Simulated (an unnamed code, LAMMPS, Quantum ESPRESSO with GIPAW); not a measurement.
# 19F and 9Be NMR of a model of fluoroberyllate glass, part 2 of 3

LAMMPS, the unnamed code and Quantum ESPRESSO with GIPAW; PBE.

So far. Step 1 (Making the glass): After the quench: O replaced by F, Si replaced by Be; the volume is scaled by 0.95.

### 3. Electric field gradients

Quadrupolar couplings follow from the ground-state density, with its shape near the nuclei restored by PAW, so they come from a single point.

This step: DFT, PBE, plane waves, PAW, scalar-relativistic, field gradients; PAW set soft_1, on the relaxed atoms.

input.yaml

```yaml
crystal:
  lattice:
    - [7.97756473, -0.26330579, -0.01374058]
    - [-0.26330579, 8.02159745, 0.14626241]
    - [-0.01374058, 0.14626241, 7.82066731]
  atoms:
    - { symbol: Be, position: [0.13988041, 0.15814021, 0.63412146] }
    - { symbol: Be, position: [0.60469591, 0.86706597, 0.82281312] }
[... 31 atom lines left out ...]
    - { symbol: F, position: [0.32569185, -0.00169548, 0.08846535] }
    - { symbol: F, position: [0.16973772, 0.74558197, 0.59408315] }
    - { symbol: F, position: [0.48652167, 0.74734558, 0.21644945] }
    - { symbol: F, position: [0.88752264, 0.54787796, 0.53006761] }
    - { symbol: F, position: [0.18326038, 0.53540577, 0.81701848] }
    - { symbol: F, position: [0.73763694, 0.40806704, 0.78262819] }
  symmetry: { detect: false }
kpoints:
  mp_grid: { grid: [2, 2, 2] }
scf:
  occupations: { method: fixed }
hamiltonian:
  xc: pbe
  pseudopotentials: { kind: paw, frozen_core: stored, paw: { folder: soft_1 } }
output:
  forces: true
  stress: true
  efg: { quadrupole_moments_barn: { Be: 0.05288 } }
  write_density: true
  write_potential: true
  elf: true
  volumetric_format: npy
```

Command:

```
> dft run input.yaml --threads 4 --pin off --max-ram 14336MiB --backend cpu --events-out ev --progress --plain --runs-dir out
```

Log:

```text
[... set-up, SCF cycles and energies left out ...]
--- PAW observables at the nuclei: V_zz in 10²¹ V/m², potentials from the cell's mean, atoms counted from 1 ---
  atom   1  Be V_zz =    +0.148772   η = 0.8487   by run symmetry: not_imposed   C_q = +0.1902 MHz
            electrostatic potential = -235.301667 V   contact ρ = none
  atom   2  Be V_zz =    +0.157615   η = 0.6448   by run symmetry: not_imposed   C_q = +0.2015 MHz
            electrostatic potential = -235.201255 V   contact ρ = none
  atom   3  Be V_zz =    +0.162405   η = 0.8581   by run symmetry: not_imposed   C_q = +0.2077 MHz
            electrostatic potential = -235.360729 V   contact ρ = none
  atom   4  Be V_zz =    -0.174857   η = 0.0861   by run symmetry: not_imposed   C_q = -0.2236 MHz
            electrostatic potential = -235.743632 V   contact ρ = none
  atom   5  Be V_zz =    +0.251682   η = 0.5121   by run symmetry: not_imposed   C_q = +0.3218 MHz
            electrostatic potential = -235.588373 V   contact ρ = none
  atom   6  Be V_zz =    -0.162263   η = 0.5161   by run symmetry: not_imposed   C_q = -0.2075 MHz
            electrostatic potential = -235.325785 V   contact ρ = none
  atom   7  Be V_zz =    -0.126032   η = 0.5533   by run symmetry: not_imposed   C_q = -0.1611 MHz
            electrostatic potential = -235.420225 V   contact ρ = none
  atom   8  Be V_zz =    -0.133171   η = 0.7844   by run symmetry: not_imposed   C_q = -0.1703 MHz
            electrostatic potential = -235.288464 V   contact ρ = none
  atom   9  Be V_zz =    +0.142502   η = 0.9417   by run symmetry: not_imposed   C_q = +0.1822 MHz
            electrostatic potential = -235.499535 V   contact ρ = none
  atom  10  Be V_zz =    -0.147415   η = 0.2760   by run symmetry: not_imposed   C_q = -0.1885 MHz
            electrostatic potential = -235.505901 V   contact ρ = none
  atom  11  Be V_zz =    -0.237565   η = 0.7217   by run symmetry: not_imposed   C_q = -0.3038 MHz
            electrostatic potential = -235.467113 V   contact ρ = none
  atom  12  Be V_zz =    -0.201520   η = 0.5949   by run symmetry: not_imposed   C_q = -0.2577 MHz
            electrostatic potential = -235.751497 V   contact ρ = none
  atom  13  Be V_zz =    +0.187553   η = 0.2099   by run symmetry: not_imposed   C_q = +0.2398 MHz
            electrostatic potential = -235.376392 V   contact ρ = none
  atom  14  F  V_zz =    +7.831861   η = 0.7149   by run symmetry: not_imposed
            electrostatic potential = -731.466630 V   contact ρ = none
  atom  15  F  V_zz =   +11.670459   η = 0.1227   by run symmetry: not_imposed
            electrostatic potential = -731.477227 V   contact ρ = none
  atom  16  F  V_zz =   +11.131986   η = 0.1290   by run symmetry: not_imposed
            electrostatic potential = -731.232422 V   contact ρ = none
  atom  17  F  V_zz =   +12.286336   η = 0.0568   by run symmetry: not_imposed
            electrostatic potential = -731.367405 V   contact ρ = none
  atom  18  F  V_zz =   +10.248516   η = 0.4233   by run symmetry: not_imposed
            electrostatic potential = -731.479034 V   contact ρ = none
  atom  19  F  V_zz =   +12.621814   η = 0.1297   by run symmetry: not_imposed
            electrostatic potential = -731.553389 V   contact ρ = none
  atom  20  F  V_zz =   +12.074531   η = 0.0946   by run symmetry: not_imposed
            electrostatic potential = -731.517584 V   contact ρ = none
  atom  21  F  V_zz =   +12.435821   η = 0.0160   by run symmetry: not_imposed
            electrostatic potential = -731.503361 V   contact ρ = none
  atom  22  F  V_zz =   +11.606458   η = 0.0840   by run symmetry: not_imposed
            electrostatic potential = -731.509358 V   contact ρ = none
  atom  23  F  V_zz =   +10.135486   η = 0.3448   by run symmetry: not_imposed
            electrostatic potential = -731.424142 V   contact ρ = none
  atom  24  F  V_zz =   +11.515887   η = 0.3157   by run symmetry: not_imposed
            electrostatic potential = -731.406512 V   contact ρ = none
  atom  25  F  V_zz =   +10.432786   η = 0.3833   by run symmetry: not_imposed
[...]
atom  26  F  V_zz =   +13.210365   η = 0.0173   by run symmetry: not_imposed
[...]
atom  27  F  V_zz =   +13.009898   η = 0.0350   by run symmetry: not_imposed
[...]
atom  28  F  V_zz =   +10.511805   η = 0.3462   by run symmetry: not_imposed
[...]
atom  29  F  V_zz =   +10.754909   η = 0.3937   by run symmetry: not_imposed
[...]
atom  30  F  V_zz =    +9.581528   η = 0.4248   by run symmetry: not_imposed
[...]
atom  31  F  V_zz =   +11.280922   η = 0.2252   by run symmetry: not_imposed
[...]
atom  32  F  V_zz =   +12.419001   η = 0.0343   by run symmetry: not_imposed
            electrostatic potential = -731.555008 V   contact ρ = none
  atom  33  F  V_zz =   +11.256500   η = 0.1638   by run symmetry: not_imposed
            electrostatic potential = -731.484782 V   contact ρ = none
  atom  34  F  V_zz =   +11.850848   η = 0.1737   by run symmetry: not_imposed
            electrostatic potential = -731.522150 V   contact ρ = none
  atom  35  F  V_zz =    +9.166512   η = 0.4779   by run symmetry: not_imposed
            electrostatic potential = -731.551539 V   contact ρ = none
  atom  36  F  V_zz =   +11.489136   η = 0.1627   by run symmetry: not_imposed
            electrostatic potential = -731.426816 V   contact ρ = none
  atom  37  F  V_zz =   +10.782613   η = 0.1655   by run symmetry: not_imposed
            electrostatic potential = -731.450003 V   contact ρ = none
  atom  38  F  V_zz =    +8.365936   η = 0.8598   by run symmetry: not_imposed
            electrostatic potential = -731.570543 V   contact ρ = none
  atom  39  F  V_zz =   +10.861465   η = 0.2491   by run symmetry: not_imposed
            electrostatic potential = -731.535390 V   contact ρ = none
--- Band table (eV; the first three rows and the last of 8) ---
[...]
```

The job ended after 19 s (4 threads of Arm Neoverse V1, shared host; peak memory 1.7 GiB).

The largest coupling is 0.3 MHz, on Be5 (Q4).

ELF in the ac plane at fractional y = 0.545, with atoms of Be and F within 0.2 Å of it. It is the smooth field of the valence electrons, not physical close to the nuclei.

Ten even steps from '0' (0.00) to '9' (0.80), each cell a mean:
```
8201111000389994028999
3158852000146530004787
0389997200001100000232
0598798300000001221000
0599897201100001221000
0268873146630001210000
0012321599972000001231
1000002898995000026886
4000002897995000169999
5124411699973000389789
3279862256420000389999
1499994100000000268996
0499994012331000024542
0378862025653100001100
0023310025652000000000
0000122113431000000000
0003688610001110000110
1016999950025653002554
5127977971289995015898
8316999951599897128999
9402678620599898139978
```
Columns run along a (8.0 Å), rows up along c (7.8 Å). Atoms in or near the plane, at fractional coordinates: Be at (0.75, 0.92), Be at (0.45, 0.17), F at (0.42, 0.60), F at (0.26, 0.11), F at (0.92, 0.02), F at (0.89, 0.53), F at (0.18, 0.82).

Electrostatic potential energy in the ac plane at fractional y = 0.545, with atoms of Be and F within 0.2 Å of it. With pseudopotentials it is smooth inside the atoms' cores, unlike the true potential.

Values in eV, 11 rows by 16 columns, each cell a mean:
```
 -4 -16 -14  -3   5   6   6   6   3  -6  -9 -29 -34 -13 -17 -15
  4  -1 -31 -34  -6   5   6   6   6   5  -1 -15 -18  -4   4   5
  6   4 -20 -26  -5   1   4   6   7   6   5   4   3   4   5   6
  6   6   5   3   0  -2 -19 -15   5   7   7   6   6   5   4   5
  2   2   4   4   2  -7 -36 -33   1   7   7   7   5 -16 -30 -12
 -4  -6 -11  -7   2  -1  -3   1   6   7   7   7   5 -18 -33 -15
  0  -4 -25 -20   2   2   2   4   6   7   7   7   7   6   4   3
  5   5   4   5   6   4   1   1   3   6   7   7   7   7   7   6
  6   6   6   2  -4  -1 -18 -27 -10   2   6   7   7   7   7   7
  4   2  -1 -29 -39 -19 -19 -29 -15 -11  -1   5   6   6   0   0
 -9 -17 -15 -14 -17  -2   2   0 -17 -38 -24  -3  -4  -7 -36 -36
```
Columns run along a (8.0 Å; values clipped at the 3rd and 97th percentile), rows up along c (7.8 Å). Atoms in or near the plane, at fractional coordinates: Be at (0.75, 0.92), Be at (0.45, 0.17), F at (0.42, 0.60), F at (0.26, 0.11), F at (0.92, 0.02), F at (0.89, 0.53), F at (0.18, 0.82).

### 4. Ground state in pw.x

gipaw.x reads the ground state of pw.x, so the SCF is repeated there with files that carry the core reconstruction and a tight threshold. One k-point at (¼, ¼, ¼) stands for the zone, which converges faster than Γ at the same cost.

A patched development version of Quantum ESPRESSO. The PAW files were made with ld1.x from the pslibrary 1.0.0 recipes, with GIPAW reconstruction switched on.

scf.in

```
&control
  calculation = 'scf'
  prefix = 'x'
  outdir = './tmp/'
  pseudo_dir = './'
/
&system
  ibrav = 0
  nat = 39
  ntyp = 2
  ecutwfc = 50
  ecutrho = 320
  nbnd = 104
  nosym = .true.
/
&electrons
  conv_thr = 1.0d-09
  mixing_beta = 0.7
  electron_maxstep = 100
/
ATOMIC_SPECIES
  Be 9.012 Be.pbe-n-kjpaw_psl.1.0.0-gipaw.UPF
  F 18.998 F.pbe-n-kjpaw_psl.1.0.0-gipaw.UPF
CELL_PARAMETERS angstrom
  7.97756473 -0.26330579 -0.01374058
  -0.26330579 8.02159745 0.14626241
  -0.01374058 0.14626241 7.82066731
ATOMIC_POSITIONS crystal
  Be 0.13988041 0.15814021 0.63412146
  Be 0.60469591 0.86706597 0.82281312
  Be 0.49507941 0.93879268 0.15901581
  Be 0.30276254 0.66241867 0.70939532
  Be 0.05711011 0.63825119 0.46628103
  Be 0.66893108 0.06603312 0.47036807
  Be 0.15062722 0.97908753 0.99993308
  Be 0.74554332 0.54474351 0.92040057
  Be 0.82985494 0.37062623 0.61365135
  Be 1.00007452 0.96429362 0.32929160
  Be 0.10986744 0.59790715 0.98733887
  Be 0.34126527 0.42907538 0.48123218
  Be 0.44717327 0.56027594 0.16654325
  F 0.42205601 0.56365278 0.60168251
  F 0.81895695 0.98103129 0.39200239
  F 0.41767015 0.78498115 0.81459470
  F 0.58567477 0.51294077 0.03793231
  F 0.30866919 0.26328293 0.58865751
  F 0.25648116 0.54900090 0.10959268
  F 0.10119061 0.79145933 0.96906102
  F 0.98681310 0.26839517 0.65198409
  F 0.53259357 0.03970381 0.32610125
  F 0.02421404 0.77006844 0.32099803
  F 0.92151340 0.53002075 0.01689445
  F 0.02803622 0.03985889 0.14124691
  F 0.15393922 0.06955136 0.81730255
  F 0.63022307 0.98003708 0.65468325
  F 0.16587480 0.49074830 0.42098552
  F 0.61795006 0.96125827 -0.00206898
  F 0.45450314 0.43104295 0.32099915
  F 0.73257652 0.72549795 0.83408207
  F 0.11352829 0.04879854 0.47060552
  F 0.71150310 0.25749629 0.49806612
  F 0.32569185 -0.00169548 0.08846535
  F 0.16973772 0.74558197 0.59408315
  F 0.48652167 0.74734558 0.21644945
  F 0.88752264 0.54787796 0.53006761
  F 0.18326038 0.53540577 0.81701848
  F 0.73763694 0.40806704 0.78262819
K_POINTS crystal
  1
  0.25 0.25 0.25 1
```

Command:

```
> mpirun -np 4 pw.x -in scf.in > scf.out
```

Log:

```text
[...]
as large as its charge; the limit is 4.5
     Functions over the limit replaced by smooth ones with the moment of the charge, as mend_augmentation asks: 1
     This moves results (see INPUT_PW). Waves and levels in the save fit builds from 8.0dev_s219 on

     bravais-lattice index     =            0
     lattice parameter (alat)  =      15.0836  a.u.
     unit-cell volume          =    3372.5016 (a.u.)^3
     number of atoms/cell      =           39
     number of atomic types    =            2
     number of electrons       =       208.00
     number of Kohn-Sham states=          104
     kinetic-energy cutoff     =      50.0000  Ry
     charge density cutoff     =     320.0000  Ry
     scf convergence threshold =      1.0E-09
     mixing beta               =       0.7000
     number of iterations used =            8  plain     mixing
     Exchange-correlation= SLA-PW-PBX-PBC
                           (   1   4   3   4   0   0   0)
[...]
Be                2.00     9.01200     Be( 1.00)
     F                 7.00    18.99800     F ( 1.00)

     No symmetry found
[...]
number of k points=     1
[...]
Dense  grid:   325933 G-vectors     FFT dimensions: (  90,  90,  90)

     Smooth grid:   161047 G-vectors     FFT dimensions: (  72,  72,  72)

     Check: negative core charge=   -0.000002

     Initial potential from superposition of free atoms

     starting charge     207.9980, renormalised to     208.0000
     Starting wfcs are  156 randomized atomic wfcs

     Self-consistent Calculation

     iteration #  1     ecut=    50.00 Ry     beta= 0.70
     Davidson diagonalization with overlap
     ethr =  1.00E-02,  avg # of iterations =  2.0

     total energy              =   -1635.37317042 Ry
     estimated scf accuracy    <       3.62519755 Ry

     iteration #  2     ecut=    50.00 Ry     beta= 0.70
     Davidson diagonalization with overlap
     ethr =  1.74E-03,  avg # of iterations =  5.0

     total energy              =   -1636.89956205 Ry
     estimated scf accuracy    <       2.25218328 Ry

     iteration #  3     ecut=    50.00 Ry     beta= 0.70
     Davidson diagonalization with overlap
     ethr =  1.08E-03,  avg # of iterations =  2.0

     total energy              =   -1637.19757209 Ry
     estimated scf accuracy    <       0.10129597 Ry

     iteration #  4     ecut=    50.00 Ry     beta= 0.70
     Davidson diagonalization with overlap
     ethr =  4.87E-05,  avg # of iterations =  5.0

     total energy              =   -1637.28532156 Ry
     estimated scf accuracy    <       0.10379964 Ry

     iteration #  5     ecut=    50.00 Ry     beta= 0.70
     Davidson diagonalization with overlap
     ethr =  4.87E-05,  avg # of iterations =  2.0

     total energy              =   -1637.28505214 Ry
     estimated scf accuracy    <       0.02525116 Ry

     iteration #  6     ecut=    50.00 Ry     beta= 0.70
     Davidson diagonalization with overlap
     ethr =  1.21E-05,  avg # of iterations =  2.0

     total energy              =   -1637.28456499 Ry
     estimated scf accuracy    <       0.00736493 Ry

[...]
total energy              =   -1637.28777589 Ry
[...]
iteration # 11     ecut=    50.00 Ry     beta= 0.70
     Davidson diagonalization with overlap
     ethr =  1.45E-10,  avg # of iterations =  7.0

     total energy              =   -1637.28777674 Ry
     estimated scf accuracy    <       0.00000062 Ry

     iteration # 12     ecut=    50.00 Ry     beta= 0.70
     Davidson diagonalization with overlap
     ethr =  1.45E-10,  avg # of iterations =  2.0

     total energy              =   -1637.28777668 Ry
     estimated scf accuracy    <       0.00000017 Ry

     iteration # 13     ecut=    50.00 Ry     beta= 0.70
     Davidson diagonalization with overlap
     ethr =  8.20E-11,  avg # of iterations =  3.0

     End of self-consistent calculation
     [one-electron energies left out]

!    total energy              =   -1637.28777673 Ry
     total all-electron energy =     -5583.403928 Ry
     estimated scf accuracy    <          6.9E-10 Ry

     The total energy is the sum of the following terms:
     one-electron contribution =    -975.86518348 Ry
     hartree contribution      =     596.25253098 Ry
     xc contribution           =    -272.38381601 Ry
     ewald contribution        =    -640.32138501 Ry
     one-center paw contrib.   =    -344.96992321 Ry

     convergence has been achieved in  13 iterations
[...]
JOB DONE.
```

[end of part 2 of 3]

[Banner, clock, file and message-heading lines were taken out of the pw.x and gipaw.x logs.]

[Logs are printed without paths, hosts, clocks, repeated set-up lines and the standing remarks that a program may print on its own settings, such as how far it seeks lower states.]

[Hosts, paths, dates, database ids (printed as entryN), source tags and the programs' standing remarks are cut or masked in the printed files.]

[Where a shifted k mesh is named, it is that of the shielding runs; field gradients and relaxations by the unnamed code can have run on the unshifted mesh.]

[This study's Quantum ESPRESSO runs used a patched development version (8.0dev).]
